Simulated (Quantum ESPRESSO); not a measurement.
# Band extrema and thermoelectric coefficients of Al3GaN4 (ordered alloy, x = 0.25, cubic ordering, run in its primitive cell, cell built by hand), part 6 of 8

Wanted: the gap, valleys, effective masses and constant-relaxation-time transport of Al3GaN4 (ordered alloy, x = 0.25, cubic ordering, run in its primitive cell, cell built by hand).

Quantum ESPRESSO 7.5; DFT PBEsol, scalar-relativistic, plane waves, GBRV ultrasoft pseudopotentials.

So far, gap on the ground-state mesh (eV): step 2 (a first look on a coarse mesh) 3.22; step 3 (relaxing cell and atoms, occupations fixed, SCF threshold …) 3.31. The relaxed cell has a = 4.409 Å (conventional setting).

The structure was built from a prototype and need not be the compound's stable phase.

**7. Search between mesh points**

An extremum need not lie on a mesh point. Small steps around each candidate give slope and curvature, and a Newton step moves towards the true extremum.

Input file bands.in:

```
 &control
  verbosity = 'high'
    calculation='bands',
    prefix='x',
    outdir='./tmp',
    pseudo_dir='./pseudo',
 /
 &system
  nbnd = 38
    ibrav=0,
    nat=8,
    ntyp=3,
    ecutwfc=45.0,
    ecutrho=270.0,
    occupations='fixed',
 /
 &electrons
  diago_full_acc = .true.
  diago_thr_init = 1.0d-9
    conv_thr=1.0d-12,
    mixing_beta=0.7,
    electron_maxstep=100,
 /
ATOMIC_SPECIES
 Ga     69.7230  Ga.upf
 Al     26.9815  Al.upf
 N      14.0070  N.upf
CELL_PARAMETERS angstrom
     4.408518370    0.000000000    0.000000000
     0.000000000    4.408518370    0.000000000
     0.000000000    0.000000000    4.408518370
ATOMIC_POSITIONS crystal
 Ga     0.000000000   0.000000000   0.000000000
 Al     0.000000000   0.500000000   0.500000000
 Al     0.500000000   0.000000000   0.500000000
 Al     0.500000000   0.500000000   0.000000000
 N      0.255317350   0.255317350   0.255317350
 N      0.255317350   0.744682650   0.744682650
 N      0.744682650   0.255317350   0.744682650
 N      0.744682650   0.744682650   0.255317350
K_POINTS crystal
 19
   0.000000000  0.083333333  0.083333333 1
   0.041666667  0.083333333  0.083333333 1
   0.000000000  0.125000000  0.083333333 1
   0.000000000  0.083333333  0.125000000 1
   0.029462783  0.112796116  0.083333333 1
   0.029462783  0.053870551  0.083333333 1
   0.029462783  0.083333333  0.112796116 1
   0.029462783  0.083333333  0.053870551 1
   0.000000000  0.112796116  0.112796116 1
   0.000000000  0.112796116  0.053870551 1
  -0.041666667  0.083333333  0.083333333 1
   0.000000000  0.041666667  0.083333333 1
   0.000000000  0.083333333  0.041666667 1
  -0.029462783  0.053870551  0.083333333 1
  -0.029462783  0.112796116  0.083333333 1
  -0.029462783  0.083333333  0.053870551 1
  -0.029462783  0.083333333  0.112796116 1
   0.000000000  0.053870551  0.053870551 1
   0.000000000  0.053870551  0.112796116 1
```

Command:

```bash
$ OMP_NUM_THREADS=1 mpirun -n 8 pw.x -nk 8 -in bands.in > bands.out
```

The program printed:

```text
[banner, memory and clock lines left out]
Program PWSCF v.7.5

     Atomic positions and unit cell read from directory:
     ./tmp/x.save/

     Message from routine setup:
     using ibrav=0 with symmetry is DISCOURAGED, use correct ibrav instead

     G-vector sticks info

     bravais-lattice index     =            0
     lattice parameter (alat)  =       8.3309  a.u.
     unit-cell volume          =     578.1953 (a.u.)^3
     number of atoms/cell      =            8
     number of atomic types    =            3
     number of electrons       =        48.00
     number of Kohn-Sham states=           38
     kinetic-energy cutoff     =      45.0000  Ry
     charge density cutoff     =     270.0000  Ry
     Exchange-correlation= SLA  PW   PSX  PSC
                           (   1   4  10   8   0   0   0)

     celldm(1)=   8.330892  celldm(2)=   0.000000  celldm(3)=   0.000000
     celldm(4)=   0.000000  celldm(5)=   0.000000  celldm(6)=   0.000000

     crystal axes: (cart. coord. in units of alat)
               a(1) = (   1.000000   0.000000   0.000000 )
               a(2) = (   0.000000   1.000000   0.000000 )
               a(3) = (   0.000000   0.000000   1.000000 )

     reciprocal axes: (cart. coord. in units 2 pi/alat)
               b(1) = (  1.000000  0.000000  0.000000 )
               b(2) = (  0.000000  1.000000  0.000000 )
               b(3) = (  0.000000  0.000000  1.000000 )

     PseudoPot. # 1 for Ga read from file:
     ./pseudo/Ga.upf
     Pseudo is Ultrasoft + core correction, Zval = 19.0
     Using radial grid of  871 points,  6 beta functions with:
                l(1) =   0
                l(2) =   0
                l(3) =   1
                l(4) =   1
                l(5) =   2
                l(6) =   2
     Q(r) pseudized with  8 coefficients,  rinner =    1.250   1.250   1.250
                                                       1.250   1.250

     PseudoPot. # 2 for Al read from file:
     ./pseudo/Al.upf
     Pseudo is Ultrasoft + core correction, Zval =  3.0
     Using radial grid of  893 points,  3 beta functions with:
                l(1) =   0
                l(2) =   1
                l(3) =   2
     Q(r) pseudized with  8 coefficients,  rinner =    0.900   0.900   0.900
                                                       0.900   0.900

     PseudoPot. # 3 for N  read from file:
     ./pseudo/N.upf
     Pseudo is Ultrasoft + core correction, Zval =  5.0
     Using radial grid of  729 points,  4 beta functions with:
                l(1) =   0
                l(2) =   0
                l(3) =   1
                l(4) =   1
     Q(r) pseudized with  8 coefficients,  rinner =    0.900   0.900   0.900

     atomic species   valence    mass     pseudopotential
     Ga               19.00    69.72300     Ga( 1.00)
     Al                3.00    26.98150     Al( 1.00)
     N                 5.00    14.00700     N ( 1.00)

     24 Sym. Ops. (no inversion) found

   Cartesian axes

     site n.     atom                  positions (alat units)
         1        Ga     tau(   1) = (   0.0000000   0.0000000   0.0000000  )
         2        Al     tau(   2) = (   0.0000000   0.5000000   0.5000000  )
         3        Al     tau(   3) = (   0.5000000   0.0000000   0.5000000  )
         4        Al     tau(   4) = (   0.5000000   0.5000000   0.0000000  )
         5        N      tau(   5) = (   0.2553173   0.2553173   0.2553173  )
         6        N      tau(   6) = (   0.2553173   0.7446827   0.7446827  )
         7        N      tau(   7) = (   0.7446827   0.2553173   0.7446827  )
         8        N      tau(   8) = (   0.7446827   0.7446827   0.2553173  )

   Crystallographic axes

     site n.     atom                  positions (cryst. coord.)
         1        Ga     tau(   1) = (  0.0000000  0.0000000  0.0000000  )
         2        Al     tau(   2) = (  0.0000000  0.5000000  0.5000000  )
         3        Al     tau(   3) = (  0.5000000  0.0000000  0.5000000  )
         4        Al     tau(   4) = (  0.5000000  0.5000000  0.0000000  )
         5        N      tau(   5) = (  0.2553173  0.2553173  0.2553173  )
         6        N      tau(   6) = (  0.2553173  0.7446827  0.7446827  )
         7        N      tau(   7) = (  0.7446827  0.2553173  0.7446827  )
         8        N      tau(   8) = (  0.7446827  0.7446827  0.2553173  )

     number of k points=    19
                       cart. coord. in units 2pi/alat
        k(    1) = (   0.0000000   0.0833333   0.0833333), wk =   0.1052632
        k(    2) = (   0.0416667   0.0833333   0.0833333), wk =   0.1052632
        k(    3) = (   0.0000000   0.1250000   0.0833333), wk =   0.1052632
        k(    4) = (   0.0000000   0.0833333   0.1250000), wk =   0.1052632
        k(    5) = (   0.0294628   0.1127961   0.0833333), wk =   0.1052632
        k(    6) = (   0.0294628   0.0538706   0.0833333), wk =   0.1052632
        [...]

                       cryst. coord.
        k(    1) = (   0.0000000   0.0833333   0.0833333), wk =   0.1052632
        k(    2) = (   0.0416667   0.0833333   0.0833333), wk =   0.1052632
        k(    3) = (   0.0000000   0.1250000   0.0833333), wk =   0.1052632
        k(    4) = (   0.0000000   0.0833333   0.1250000), wk =   0.1052632
        k(    5) = (   0.0294628   0.1127961   0.0833333), wk =   0.1052632
        k(    6) = (   0.0294628   0.0538706   0.0833333), wk =   0.1052632
        [...]

     Dense  grid:    43387 G-vectors     FFT dimensions: (  45,  45,  45)

     Smooth grid:    23583 G-vectors     FFT dimensions: (  36,  36,  36)

     Dynamical RAM for                 wfc:       1.71 MB

     Dynamical RAM for     wfc (w. buffer):       1.71 MB

     Dynamical RAM for           str. fact:       1.99 MB

     Dynamical RAM for           local pot:       0.00 MB

     Dynamical RAM for          nlocal pot:       3.46 MB

     Dynamical RAM for                qrad:       3.96 MB

     Dynamical RAM for          rho,v,vnew:       4.07 MB

     Dynamical RAM for           G-vectors:       2.66 MB

     Dynamical RAM for          h,s,v(r/c):       0.26 MB

     Dynamical RAM for          <psi|beta>:       0.04 MB

     Dynamical RAM for                 psi:       3.42 MB

     Dynamical RAM for                hpsi:       3.42 MB

     Dynamical RAM for                spsi:       3.42 MB

     Dynamical RAM for      wfcinit/wfcrot:       3.45 MB

     Dynamical RAM for           addusdens:      16.30 MB

     The potential is recalculated from file :
     ./tmp/x.save/charge-density

     Starting wfcs are   40 randomized atomic wfcs

     Band Structure Calculation
     Davidson diagonalization with overlap

     Computing kpt #:     1  of     3 on this pool

     Computing kpt #:     2  of     3 on this pool

     Computing kpt #:     3  of     3 on this pool

     ethr =  1.00E-09,  avg # of iterations = 63.9

     End of band structure calculation

          k = 0.0000 0.0833 0.0833 (  2945 PWs)   bands (ev):

   -84.1644 -84.1644 -84.1644  -7.3178  -5.6247  -5.6130  -5.6065  -4.8188
    -4.8180  -3.9200  -3.8965  -3.8431   2.1313   2.9753   2.9983   5.4329
     5.7249   5.7300   5.7395   5.7516   5.8368   7.4064   7.7336   7.8147
    11.3343  11.3604  11.4118  11.6268  14.9117  16.4483  16.4940  19.3455
    19.6252  19.6437  20.6715  20.8978  20.9642  22.5470

          k = 0.0417 0.0833 0.0833 (  2951 PWs)   bands (ev):

   -84.1645 -84.1644 -84.1644  -7.3098  -5.6252  -5.6165  -5.6065  -4.8185
    -4.8179  -3.9193  -3.8945  -3.8566   2.1445   2.9875   3.0048   5.4425
     5.6119   5.6310   5.8194   5.8200   5.8439   7.3430   7.7528   7.8052
    11.3661  11.3957  11.4322  11.6683  14.9389  16.4761  16.5100  19.3240
    19.6348  19.6479  20.6553  20.8829  20.9315  22.5591

          k = 0.0000 0.1250 0.0833 (  2945 PWs)   bands (ev):

   -84.1644 -84.1644 -84.1644  -7.2779  -5.6404  -5.6175  -5.6081  -4.8183
    -4.8166  -3.9803  -3.8947  -3.8354   2.1980   3.0164   3.0622   5.2657
     5.6372   5.6592   5.7688   5.7863   5.8435   7.2032   7.6837   7.7993
    11.4489  11.5403  11.5761  11.8257  15.0369  16.5396  16.6239  19.2208
    19.6740  19.6850  20.5843  20.7694  20.8895  22.3358

          k = 0.0000 0.0833 0.1250 (  2945 PWs)   bands (ev):

   -84.1644 -84.1644 -84.1644  -7.2779  -5.6404  -5.6175  -5.6081  -4.8183
    -4.8166  -3.9803  -3.8947  -3.8354   2.1980   3.0164   3.0622   5.2657
     5.6372   5.6592   5.7688   5.7863   5.8435   7.2032   7.6837   7.7993
    11.4489  11.5403  11.5761  11.8257  15.0369  16.5396  16.6239  19.2208
    19.6740  19.6850  20.5843  20.7694  20.8895  22.3358

     [... levels at further points cut ...]
          k = 0.0000 0.0539 0.1128 (  2945 PWs)   bands (ev):

   -84.1645 -84.1644 -84.1644  -7.3097  -5.6311  -5.6110  -5.6071  -4.8189
    -4.8175  -3.9610  -3.8672  -3.8413   2.1454   2.9777   3.0209   5.4396
     5.6514   5.6616   5.7897   5.8033   5.8085   7.3879   7.7250   7.7843
    11.3201  11.4345  11.4544  11.6669  14.9348  16.4574  16.5315  19.3027
    19.6493  19.6594  20.6550  20.8741  20.9583  22.4417

     XML data file, pseudopotentials, collected wavefunctions
```

Elapsed: 5.2 s, on 8 MPI ranks of Arm Neoverse V2, shared host; peak memory 0.08 GiB; 40 s of CPU time.

**8. Search between mesh points**

Input file bands.in:

```
 &control
  verbosity = 'high'
    calculation='bands',
    prefix='x',
    outdir='./tmp',
    pseudo_dir='./pseudo',
 /
 &system
  nbnd = 38
    ibrav=0,
    nat=8,
    ntyp=3,
    ecutwfc=45.0,
    ecutrho=270.0,
    occupations='fixed',
 /
 &electrons
  diago_full_acc = .true.
  diago_thr_init = 1.0d-9
    conv_thr=1.0d-12,
    mixing_beta=0.7,
    electron_maxstep=100,
 /
ATOMIC_SPECIES
 Ga     69.7230  Ga.upf
 Al     26.9815  Al.upf
 N      14.0070  N.upf
CELL_PARAMETERS angstrom
     4.408518370    0.000000000    0.000000000
     0.000000000    4.408518370    0.000000000
     0.000000000    0.000000000    4.408518370
ATOMIC_POSITIONS crystal
 Ga     0.000000000   0.000000000   0.000000000
 Al     0.000000000   0.500000000   0.500000000
 Al     0.500000000   0.000000000   0.500000000
 Al     0.500000000   0.500000000   0.000000000
 N      0.255317350   0.255317350   0.255317350
 N      0.255317350   0.744682650   0.744682650
 N      0.744682650   0.255317350   0.744682650
 N      0.744682650   0.744682650   0.255317350
K_POINTS crystal
 19
   0.000000000  0.094290420  0.094290420 1
   0.013888889  0.094290420  0.094290420 1
   0.000000000  0.108179309  0.094290420 1
   0.000000000  0.094290420  0.108179309 1
   0.009820928  0.104111348  0.094290420 1
   0.009820928  0.084469493  0.094290420 1
   0.009820928  0.094290420  0.104111348 1
   0.009820928  0.094290420  0.084469493 1
   0.000000000  0.104111348  0.104111348 1
   0.000000000  0.104111348  0.084469493 1
  -0.013888889  0.094290420  0.094290420 1
   0.000000000  0.080401532  0.094290420 1
   0.000000000  0.094290420  0.080401532 1
  -0.009820928  0.084469493  0.094290420 1
  -0.009820928  0.104111348  0.094290420 1
  -0.009820928  0.094290420  0.084469493 1
  -0.009820928  0.094290420  0.104111348 1
   0.000000000  0.084469493  0.084469493 1
   0.000000000  0.084469493  0.104111348 1
```

The program printed:

```text
[banner, memory and clock lines left out]
Program PWSCF v.7.5

     Atomic positions and unit cell read from directory:
     ./tmp/x.save/

     Message from routine setup:
     using ibrav=0 with symmetry is DISCOURAGED, use correct ibrav instead

     G-vector sticks info

     bravais-lattice index     =            0
     lattice parameter (alat)  =       8.3309  a.u.
     unit-cell volume          =     578.1953 (a.u.)^3
     number of atoms/cell      =            8
     number of atomic types    =            3
     number of electrons       =        48.00
[...]
k = 0.0000 0.1082 0.0943 (  2941 PWs)   bands (ev):

[...]
19.6572  19.6729  20.6051  20.7952  20.9036  22.4169

          k = 0.0000 0.0943 0.1082 (  2941 PWs)   bands (ev):

[...]
19.6572  19.6729  20.6051  20.7952  20.9036  22.4169

     [... levels at further points cut ...]
          k = 0.0000 0.0845 0.1041 (  2944 PWs)   bands (ev):

[...]
5.6888   5.7024   5.7473   5.7615   5.8465   7.3048   7.7099   7.8114
    11.3936  11.4406  11.4891  11.7238  14.9719  16.4928  16.5541  19.2880
    19.6463  19.6632  20.6317  20.8361  20.9278  22.4576

     XML data file, pseudopotentials, collected wavefunctions
```

Elapsed: 4.8 s, on 8 MPI ranks; peak memory 0.08 GiB; 38 s of CPU time.

[end of part 6 of 8]

[Launcher and loader lines and one remark on files are left out of these logs.]

[Logs are printed without paths, hosts, clocks, repeated set-up lines and the standing remarks that a program may print on its own settings, such as how far it seeks lower states.]

[Hosts, paths, dates, database ids (printed as entryN), source tags and the programs' standing remarks are cut or masked in the printed files.]
